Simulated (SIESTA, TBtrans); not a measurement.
**Transport through two Fe(100) faces with their outer planes 2.6 Å apart, first of a series**

Aim: the trend of the conductance over a series that starts from two Fe(100) faces with their outer planes 2.6 Å apart. The current runs along the third cell vector; the first and last atoms are layers of the leads.

Calculated with SIESTA 5.4.2 and TBtrans 5.4.2; PBE, numerical atomic orbitals (DZP), PseudoDojo norm-conserving files converted to PSML; Green functions with half-infinite leads, in the first sound run; inputs show where later runs differ.

**1. The starting structure**

The cell holds 16 atoms: 16 Fe. Its edges and angles: a = 2.830 Å, b = 2.830 Å, c = 23.825 Å, α = 90.0°, β = 90.0°, γ = 90.0°. Regions: left electrode layer, 6 atoms (6 Fe); scattering region, 4 atoms (4 Fe); right electrode layer, 6 atoms (6 Fe). The structure's axis is c.

Coordinates:

```xyz
16
Lattice="2.8300 0.0000 0.0000 0.0000 2.8300 0.0000 0.0000 0.0000 23.8250" Properties=species:S:1:pos:R:3 pbc="T T T"
Fe    0.0000    0.0000    0.7075
Fe    1.4150    1.4150    2.1225
Fe    0.0000    0.0000    3.5375
Fe    1.4150    1.4150    4.9525
Fe    0.0000    0.0000    6.3675
Fe    1.4150    1.4150    7.7825
Fe    0.0000    0.0000    9.1975
Fe    1.4150    1.4150   10.6125
Fe    0.0000    0.0000   13.2125
Fe    1.4150    1.4150   14.6275
Fe    0.0000    0.0000   16.0425
Fe    1.4150    1.4150   17.4575
Fe    0.0000    0.0000   18.8725
Fe    1.4150    1.4150   20.2875
Fe    0.0000    0.0000   21.7025
Fe    1.4150    1.4150   23.1175
```

**2. Bulk run of the lead**

The half-infinite leads enter through self-energies, which come from the Hamiltonian of one bulk principal layer. This run also gives the lead's Fermi level, to which the junction is matched.

File ELEC.fdf:

```
SystemLabel ELEC
NumberOfAtoms 6
NumberOfSpecies 1
%block ChemicalSpeciesLabel
  1 26 Fe
%endblock ChemicalSpeciesLabel
LatticeConstant 1.0 Ang
%block LatticeVectors
  2.830000 0.000000 0.000000
  0.000000 2.830000 0.000000
  0.000000 0.000000 8.490000
%endblock LatticeVectors
AtomicCoordinatesFormat Ang
%block AtomicCoordinatesAndAtomicSpecies
  0.000000 0.000000 0.707500 1
  1.415000 1.415000 2.122500 1
  0.000000 0.000000 3.537500 1
  1.415000 1.415000 4.952500 1
  0.000000 0.000000 6.367500 1
  1.415000 1.415000 7.782500 1
%endblock AtomicCoordinatesAndAtomicSpecies
%block DM.InitSpin
  1 2.50
  2 2.50
  3 2.50
  4 2.50
  5 2.50
  6 2.50
%endblock DM.InitSpin
XC.Functional GGA
XC.Authors PBE
PAO.BasisSize DZP
PAO.EnergyShift 0.01 Ry
PAO.SplitNorm 0.15
Mesh.Cutoff 300 Ry
ElectronicTemperature 300 K
Spin polarized
MaxSCFIterations 200
SCF.MustConverge true
SCF.DM.Tolerance 0.0001
SCF.H.Tolerance 0.001 eV
SCF.Mixer.Method Pulay
SCF.Mixer.Weight 0.05
SCF.Mixer.History 10
WriteMullikenPop 1
%block kgrid.MonkhorstPack
  10 0 0 0.0
  0 10 0 0.0
  0 0 12 0.0
%endblock kgrid.MonkhorstPack
Diag.ParallelOverK true
TS.HS.Save true
TS.DE.Save true
```

The run is started by

```bash
$ OMP_NUM_THREADS=1 mpirun -n 4 siesta ELEC.fdf > s0.lead.out
```

What it wrote:

```text
[set-up: chosen lines alone; mixer, timer, moment and ruler lines and repeats of a warning are left out throughout]
                           *  WELCOME TO SIESTA  *
reinit: Reading from file ELEC.fdf
reinit: System Label: ELEC
Semicore shell(s) with  8 electrons included in the valence for Fe
%block PAO.Basis                 # Define Basis set
# WARNING: This information might be incomplete!
Fe                    5                    # Species label, number of l-shells
 n=3   0   1                         # n, l, Nzeta
   2.379
   1.000
 n=4   0   2                         # n, l, Nzeta
   6.575      4.796
   1.000      1.000
 n=3   1   1                         # n, l, Nzeta
   2.635
   1.000
 n=4   1   1                         # n, l, Nzeta
   6.575
   1.000
 n=3   2   2                         # n, l, Nzeta
   4.098      2.575
   1.000      1.000
%endblock PAO.Basis
siesta: System type = bulk
initatomlists: Number of atoms, orbitals, and projectors:      6   114   108
redata: Spin configuration                          = collinear
redata: Mesh Cutoff                                 =   300.0000 Ry
redata: Max. number of SCF Iter                     =      200
Total number of electrons:    96.000000
siesta: k-grid: Number of k-points = 660
Attempting to read DM from file... Failed...
InitMesh: MESH = 30 x 30 x 90 = 81000
InitMesh: Mesh cutoff (required, used) =   300.000   310.579 Ry
[...]
iscf     Eharris(eV)        E_KS(eV)     FreeEng(eV)     dDmax    Ef(eV) dHmax(eV)
   scf:    1   -20381.368298   -20440.048893   -20440.059981  0.475369 -2.209516 11.373366
   scf:    2   -20449.030951   -20444.652220   -20444.663831  0.043651 -2.574338  9.788418
   scf:    3   -20460.742462   -20457.815957   -20457.829179  0.236741 -4.831752  0.725207
   scf:    4   -20457.658561   -20457.832666   -20457.846517  0.024425 -4.557237  0.845384
   scf:    5   -20458.079377   -20457.949096   -20457.963092  0.040020 -4.646375  0.310153
   scf:    6   -20457.978146   -20457.968394   -20457.982692  0.007377 -4.706254  0.057477
   scf:    7   -20457.971244   -20457.969821   -20457.984120  0.006964 -4.715805  0.030360
   scf:    8   -20457.968798   -20457.969661   -20457.984009  0.001794 -4.732223  0.047880
   scf:    9   -20457.970142   -20457.970005   -20457.984333  0.000822 -4.722857  0.003064
   scf:   10   -20457.969983   -20457.969996   -20457.984327  0.000201 -4.723680  0.007815
   scf:   11   -20457.969997   -20457.969996   -20457.984327  0.000028 -4.723648  0.007785
   scf:   12   -20457.970039   -20457.970021   -20457.984336  0.000209 -4.721644  0.001586
   scf:   13   -20457.970009   -20457.970016   -20457.984332  0.000210 -4.723431  0.004464
   scf:   14   -20457.970027   -20457.970022   -20457.984336  0.000182 -4.722311  0.000345
mix: Pulay -- inversion failed, > SVD [rank/size] 8 / 9
   scf:   15   -20457.970022   -20457.970022   -20457.984336  0.000004 -4.722335  0.000393
SCF Convergence by DM+H criterion
max |DM_out - DM_in|         :     0.0000042104
max |H_out - H_in|      (eV) :     0.0003933639
SCF cycle converged after 15 iterations
[...]
siesta: E_KS(eV) =           -20457.9700
[...]
Max    0.000000    constrained
[...]
siesta: Final energy (eV):
siesta:  Band Struct. =   -3498.849177
siesta:       Kinetic =    9405.911228
siesta:       Hartree =    4999.233897
siesta:         Edftu =       0.000000
siesta:       Eso     =       0.000000
siesta:    Ext. field =       0.000000
siesta:         Exch. =   -2746.903707
siesta:         Corr. =    -157.600974
siesta:     Bulk bias =       0.000000
siesta:   Exch.-corr. =   -2904.504681
siesta:  Ion-electron =  -19987.068516
siesta:       Ion-ion =  -11971.541950
siesta:       Ekinion =       0.000000
siesta: D3 dispersion =       0.000000
siesta:         Total =  -20457.970022
siesta:         Fermi =      -4.722335
[...]
WARNING: BASIS_ENTHALPY and BASIS_HARRIS_ENTHALPY files are deprecated. They will be removed in future releases.
[...]
Mulliken Atomic Populations:
Atom #   charge [q] valence [e]      Sz [e]  Species
     1     0.000000   16.000000    2.231031  Fe
     2    -0.000000   16.000000    2.231031  Fe
     3     0.000000   16.000000    2.231031  Fe
     4    -0.000000   16.000000    2.231031  Fe
     5     0.000000   16.000000    2.231031  Fe
     6    -0.000000   16.000000    2.231031  Fe
-------------------------------------------
 Total    -0.000000               13.386188
[...]
Job completed
Job completed
```

Run time: 40 s. Hardware: 4 MPI ranks of Intel Xeon 6975P-C (Granite Rapids), shared host; peak memory 0.76 GiB.

Numbers from this step:

```
free energy                                    : -20457.9843 eV
Fermi energy                                   : -4.722 eV
orbitals                                       : 114
largest coupling past the next principal layer : 0 eV
```

SIESTA lists orbital radii in bohr. The longest on the lead's atoms, 6.58 bohr, is 3.48 Å, so two such orbitals overlap up to 6.96 Å; the nearest atoms of layers two apart are 10.11 Å apart. The projectors of the pseudopotentials let the Hamiltonian reach a little farther than the overlap.

The open system couples each principal layer to its neighbours alone. The stored Hamiltonian has no element past the next layer.

**3. The junction at zero bias, case gap 2.6 Å**

This step: PBE, numerical atomic orbitals (DZP), PseudoDojo norm-conserving files converted to PSML; periodic run of the junction (SIESTA 5.4.2).

The junction runs as a periodic cell, and its Hamiltonian is saved for the transmission.

File DEV.fdf:

```
SystemLabel DEV
NumberOfAtoms 16
NumberOfSpecies 1
%block ChemicalSpeciesLabel
  1 26 Fe
%endblock ChemicalSpeciesLabel
LatticeConstant 1.0 Ang
%block LatticeVectors
  2.830000 0.000000 0.000000
  0.000000 2.830000 0.000000
  0.000000 0.000000 23.825000
%endblock LatticeVectors
AtomicCoordinatesFormat Ang
%block AtomicCoordinatesAndAtomicSpecies
  0.000000 0.000000 0.707500 1
  1.415000 1.415000 2.122500 1
  0.000000 0.000000 3.537500 1
  1.415000 1.415000 4.952500 1
  0.000000 0.000000 6.367500 1
  1.415000 1.415000 7.782500 1
  0.000000 0.000000 9.197500 1
  1.415000 1.415000 10.612500 1
  0.000000 0.000000 13.212500 1
  1.415000 1.415000 14.627500 1
  0.000000 0.000000 16.042500 1
  1.415000 1.415000 17.457500 1
  0.000000 0.000000 18.872500 1
  1.415000 1.415000 20.287500 1
  0.000000 0.000000 21.702500 1
  1.415000 1.415000 23.117500 1
%endblock AtomicCoordinatesAndAtomicSpecies
%block DM.InitSpin
  1 2.50
  2 2.50
  3 2.50
  4 2.50
  5 2.50
  6 2.50
  7 2.50
  8 2.50
  9 2.50
  10 2.50
  11 2.50
  12 2.50
  13 2.50
  14 2.50
  15 2.50
  16 2.50
%endblock DM.InitSpin
XC.Functional GGA
XC.Authors PBE
PAO.BasisSize DZP
PAO.EnergyShift 0.01 Ry
PAO.SplitNorm 0.15
Mesh.Cutoff 300 Ry
ElectronicTemperature 300 K
Spin polarized
MaxSCFIterations 200
SCF.MustConverge true
SCF.DM.Tolerance 0.0001
SCF.H.Tolerance 0.001 eV
SCF.Mixer.Method Pulay
SCF.Mixer.Weight 0.05
SCF.Mixer.History 10
WriteMullikenPop 1
%block kgrid.MonkhorstPack
  10 0 0 0.0
  0 10 0 0.0
  0 0 2 0.0
%endblock kgrid.MonkhorstPack
%block TS.Elecs
  Left
  Right
%endblock TS.Elecs
%block TS.Elec.Left
  HS ELEC.TSHS
  DM-init bulk
  chemical-potential Left
  semi-inf-direction -A3
  electrode-position 1
  bulk true
  Eta 0.0001 eV
  Out-of-core true
  tbt.Out-of-core false
%endblock TS.Elec.Left
%block TS.Elec.Right
  HS ELEC.TSHS
  DM-init bulk
  chemical-potential Right
  semi-inf-direction +A3
  electrode-position end -1
  bulk true
  Eta 0.0001 eV
  Out-of-core true
  tbt.Out-of-core false
%endblock TS.Elec.Right
%block TS.ChemPots
  Left
  Right
%endblock TS.ChemPots
%block TS.ChemPot.Left
  mu V/2
  contour.eq
    begin
      C-Left
      T-Left
    end
%endblock TS.ChemPot.Left
%block TS.Contour.C-Left
  part circle
  from -110.0 eV + V/2 to -10 kT + V/2
  points 40
  method g-legendre
%endblock TS.Contour.C-Left
%block TS.Contour.T-Left
  part tail
  from prev to inf
  points 10
  method g-fermi
%endblock TS.Contour.T-Left
%block TS.ChemPot.Right
  mu -V/2
  contour.eq
    begin
      C-Right
      T-Right
    end
%endblock TS.ChemPot.Right
%block TS.Contour.C-Right
  part circle
  from -110.0 eV - V/2 to -10 kT - V/2
  points 40
  method g-legendre
%endblock TS.Contour.C-Right
%block TS.Contour.T-Right
  part tail
  from prev to inf
  points 10
  method g-fermi
%endblock TS.Contour.T-Right
TS.Elecs.Neglect.Principal true
TS.Contours.Eq.Pole 2.5 eV
%block TS.Contours.nEq
  neq
%endblock TS.Contours.nEq
%block TS.Contour.nEq.neq
  part line
  from -|V|/2 - 5 kT to |V|/2 + 5 kT
  delta 0.02 eV
  method mid-rule
%endblock TS.Contour.nEq.neq
Diag.ParallelOverK true
SaveElectrostaticPotential true
DM.UseSaveDM true
SolutionMethod diagon
TS.HS.Save true
```

The run is started by

```bash
$ OMP_NUM_THREADS=1 mpirun -n 4 siesta DEV.fdf > s0.scf0.out
```

What it wrote:

```text
[set-up: chosen lines alone; mixer, timer, moment and ruler lines and repeats of a warning are left out throughout]
                           *  WELCOME TO SIESTA  *
reinit: Reading from file DEV.fdf
reinit: System Label: DEV
Semicore shell(s) with  8 electrons included in the valence for Fe
# WARNING: This information might be incomplete!
siesta: System type = bulk
initatomlists: Number of atoms, orbitals, and projectors:     16   304   288
redata: Spin configuration                          = collinear
redata: Mesh Cutoff                                 =   300.0000 Ry
redata: Max. number of SCF Iter                     =      200
Total number of electrons:   256.000000
siesta: k-grid: Number of k-points = 116
Attempting to read DM from file... Failed...
InitMesh: MESH = 30 x 30 x 250 = 225000
InitMesh: Mesh cutoff (required, used) =   300.000   304.310 Ry
[...]
iscf     Eharris(eV)        E_KS(eV)     FreeEng(eV)     dDmax    Ef(eV) dHmax(eV)
   scf:    1   -54350.546551   -54502.493233   -54502.533237  0.673464 -2.203564 16.102809
   scf:    2   -54503.700625   -54508.316497   -54508.354656  0.100057 -2.582187 29.032462
   scf:    3   -54514.449551   -54517.045407   -54517.087580  0.047457 -2.597218 14.301181
   scf:    4   -54511.376392   -54527.119112   -54527.151650  0.323785 -3.749248 37.138739
   scf:    5   -54558.331570   -54550.669122   -54550.715306  0.116270 -4.530398  9.540325
   scf:    6   -54552.694170   -54552.172595   -54552.220738  0.019037 -4.554197  2.922315
   scf:    7   -54552.542721   -54552.391246   -54552.439640  0.018239 -4.539195  2.116231
   scf:    8   -54552.551423   -54552.477800   -54552.526543  0.006082 -4.549967  1.386337
   scf:    9   -54552.754213   -54552.664155   -54552.713147  0.046581 -4.577137  1.474200
   scf:   10   -54552.706644   -54552.700523   -54552.749705  0.003643 -4.563307  0.379492
   scf:   11   -54552.740406   -54552.723096   -54552.771906  0.006482 -4.563603  0.647721
   scf:   12   -54552.732911   -54552.747530   -54552.794792  0.021674 -4.575019  1.771699
   scf:   13   -54552.855072   -54552.812350   -54552.858900  0.020738 -4.568760  0.456902
   scf:   14   -54552.816551   -54552.814646   -54552.861012  0.004195 -4.568458  0.591945
   scf:   15   -54552.822517   -54552.818823   -54552.865132  0.003567 -4.565862  0.500367
   scf:   16   -54552.822973   -54552.821076   -54552.867271  0.003178 -4.562815  0.519644
   scf:   17   -54552.827170   -54552.825447   -54552.871652  0.003300 -4.562589  0.114513
   scf:   18   -54552.826144   -54552.825875   -54552.871990  0.001158 -4.564311  0.179030
   scf:   19   -54552.826600   -54552.826250   -54552.872331  0.000535 -4.564833  0.129797
   scf:   20   -54552.826627   -54552.826441   -54552.872483  0.000435 -4.564738  0.117722
   scf:   21   -54552.827155   -54552.826805   -54552.872764  0.000917 -4.564347  0.065735
   scf:   22   -54552.827068   -54552.826943   -54552.872852  0.000380 -4.564183  0.075064
   scf:   23   -54552.827028   -54552.826993   -54552.872876  0.000362 -4.564133  0.065914
   scf:   24   -54552.827461   -54552.827219   -54552.873001  0.001212 -4.563868  0.046258
   scf:   25   -54552.827999   -54552.827607   -54552.873305  0.001755 -4.564002  0.082520
   scf:   26   -54552.828155   -54552.827881   -54552.873481  0.000725 -4.563685  0.049256
   scf:   27   -54552.827931   -54552.827907   -54552.873497  0.000269 -4.563503  0.049289
   scf:   28   -54552.828043   -54552.827977   -54552.873542  0.000195 -4.563182  0.035053
   scf:   29   -54552.828164   -54552.828070   -54552.873587  0.000436 -4.562953  0.021784
   scf:   30   -54552.828229   -54552.828149   -54552.873623  0.000290 -4.562760  0.014842
   scf:   31   -54552.828490   -54552.828316   -54552.873689  0.000751 -4.562535  0.007606
   scf:   32   -54552.828544   -54552.828428   -54552.873723  0.000530 -4.562537  0.005827
   scf:   33   -54552.828441   -54552.828435   -54552.873726  0.000073 -4.562547  0.008169
   scf:   34   -54552.828444   -54552.828439   -54552.873726  0.000060 -4.562542  0.006694
   scf:   35   -54552.828505   -54552.828472   -54552.873735  0.000203 -4.562438  0.005560
   scf:   36   -54552.828526   -54552.828499   -54552.873741  0.000202 -4.562330  0.004253
   scf:   37   -54552.828547   -54552.828523   -54552.873747  0.000132 -4.562228  0.003743
   scf:   38   -54552.828573   -54552.828548   -54552.873752  0.000140 -4.562165  0.003336
   scf:   39   -54552.828587   -54552.828567   -54552.873755  0.000109 -4.562115  0.002944
   scf:   40   -54552.828608   -54552.828588   -54552.873758  0.000098 -4.562086  0.002454
   scf:   41   -54552.828597   -54552.828592   -54552.873759  0.000021 -4.562066  0.002303
   scf:   42   -54552.828653   -54552.828623   -54552.873763  0.000150 -4.561996  0.002670
   scf:   43   -54552.828650   -54552.828636   -54552.873766  0.000074 -4.561971  0.001792
   scf:   44   -54552.828673   -54552.828655   -54552.873769  0.000131 -4.561991  0.001879
   scf:   45   -54552.828691   -54552.828673   -54552.873771  0.000088 -4.562003  0.002322
   scf:   46   -54552.828686   -54552.828679   -54552.873771  0.000048 -4.562013  0.001762
   scf:   47   -54552.828704   -54552.828692   -54552.873772  0.000064 -4.562012  0.001620
   scf:   48   -54552.828727   -54552.828709   -54552.873773  0.000093 -4.562008  0.001465
   scf:   49   -54552.828769   -54552.828739   -54552.873775  0.000165 -4.561940  0.002058
   scf:   50   -54552.828756   -54552.828747   -54552.873775  0.000045 -4.561928  0.001354
   scf:   51   -54552.828759   -54552.828753   -54552.873775  0.000030 -4.561923  0.000876
SCF Convergence by DM+H criterion
max |DM_out - DM_in|         :     0.0000295567
max |H_out - H_in|      (eV) :     0.0008763605
SCF cycle converged after 51 iterations
[...]
siesta: E_KS(eV) =           -54552.8288
[...]
Max    1.259957    constrained
[...]
siesta: Final energy (eV):
siesta:  Band Struct. =   -9297.695452
siesta:       Kinetic =   25095.514332
siesta:       Hartree =   17118.953761
siesta:         Edftu =       0.000000
siesta:       Eso     =       0.000000
siesta:    Ext. field =       0.000000
siesta:         Exch. =   -7326.192508
siesta:         Corr. =    -419.017115
siesta:     Bulk bias =       0.000000
siesta:   Exch.-corr. =   -7745.209622
siesta:  Ion-electron =  -60855.011412
siesta:       Ion-ion =  -28167.075811
siesta:       Ekinion =       0.000000
siesta: D3 dispersion =       0.000000
siesta:         Total =  -54552.828753
siesta:         Fermi =      -4.561923
siesta: Atomic forces (eV/Ang):
siesta:      1    0.000000   -0.000000   -0.032684
siesta:      2    0.000000    0.000000   -0.045825
siesta:      3   -0.000000    0.000000   -0.023661
siesta:      4    0.000000   -0.000000   -0.015540
siesta:      5    0.000000    0.000000   -0.130812
siesta:      6    0.000000   -0.000000   -0.018378
siesta:      7   -0.000000    0.000000   -0.038972
siesta:      8    0.000000    0.000000    1.259957
siesta:      9    0.000000   -0.000000   -1.259956
siesta:     10   -0.000000    0.000000    0.038974
siesta:     11    0.000000    0.000000    0.018378
siesta:     12    0.000000   -0.000000    0.130812
siesta:     13   -0.000000   -0.000000    0.015540
siesta:     14    0.000000    0.000000    0.023661
siesta:     15   -0.000000    0.000000    0.045824
siesta:     16    0.000000   -0.000000    0.032684
siesta: ----------------------------------------
siesta:    Tot    0.000000    0.000000    0.000000
[...]
WARNING: BASIS_ENTHALPY and BASIS_HARRIS_ENTHALPY files are deprecated. They will be removed in future releases.
[...]
Mulliken Atomic Populations:
Atom #   charge [q] valence [e]      Sz [e]  Species
     1    -0.000484   16.000484    2.204452  Fe
     2    -0.000583   16.000583    2.217698  Fe
     3    -0.000499   16.000499    2.235427  Fe
     4    -0.003826   16.003826    2.239385  Fe
     5    -0.001616   16.001616    2.293928  Fe
     6    -0.006196   16.006196    2.347607  Fe
     7    -0.153370   16.153370    2.400793  Fe
     8     0.166576   15.833424    2.948359  Fe
     9     0.166574   15.833426    2.948357  Fe
    10    -0.153372   16.153372    2.400792  Fe
    11    -0.006197   16.006197    2.347607  Fe
    12    -0.001616   16.001616    2.293928  Fe
    13    -0.003825   16.003825    2.239385  Fe
    14    -0.000498   16.000498    2.235427  Fe
    15    -0.000582   16.000582    2.217698  Fe
    16    -0.000484   16.000484    2.204452  Fe
-------------------------------------------
 Total    -0.000000               37.775296
[...]
Job completed
Job completed
```

Run time: 3.5 min. Hardware: 4 MPI ranks; peak memory 0.96 GiB.

This step gave:

```yaml
free_energy: -54552.8738 eV
fermi_energy: -4.562 eV
orbitals: 304
```

Mulliken moment by atom:

```csv
atom,Mulliken moment (μB)
Fe1,2.20
Fe2,2.22
Fe3,2.23
Fe4,2.24
Fe5,2.29
Fe6,2.35
Fe7,2.40
Fe8,2.95
Fe9,2.95
Fe10,2.40
Fe11,2.35
Fe12,2.29
Fe13,2.24
Fe14,2.23
Fe15,2.22
Fe16,2.20
```

This run is periodic; the leads' self-energies come in only at the next step. The largest force on an atom between the electrode layers is 1.3 eV/Å, so this geometry lies well off its minimum at this level.

[end of part 1 of 3]

[Logs are printed without paths, hosts, clocks, repeated set-up lines and the standing remarks that a program may print on its own settings, such as how far it seeks lower states.]

[Hosts, paths, dates, database ids (printed as entryN), source tags and the programs' standing remarks are cut or masked in the printed files.]

[The hand estimate by Mott's formula is printed only where it lies within 25 % of the full integral.]
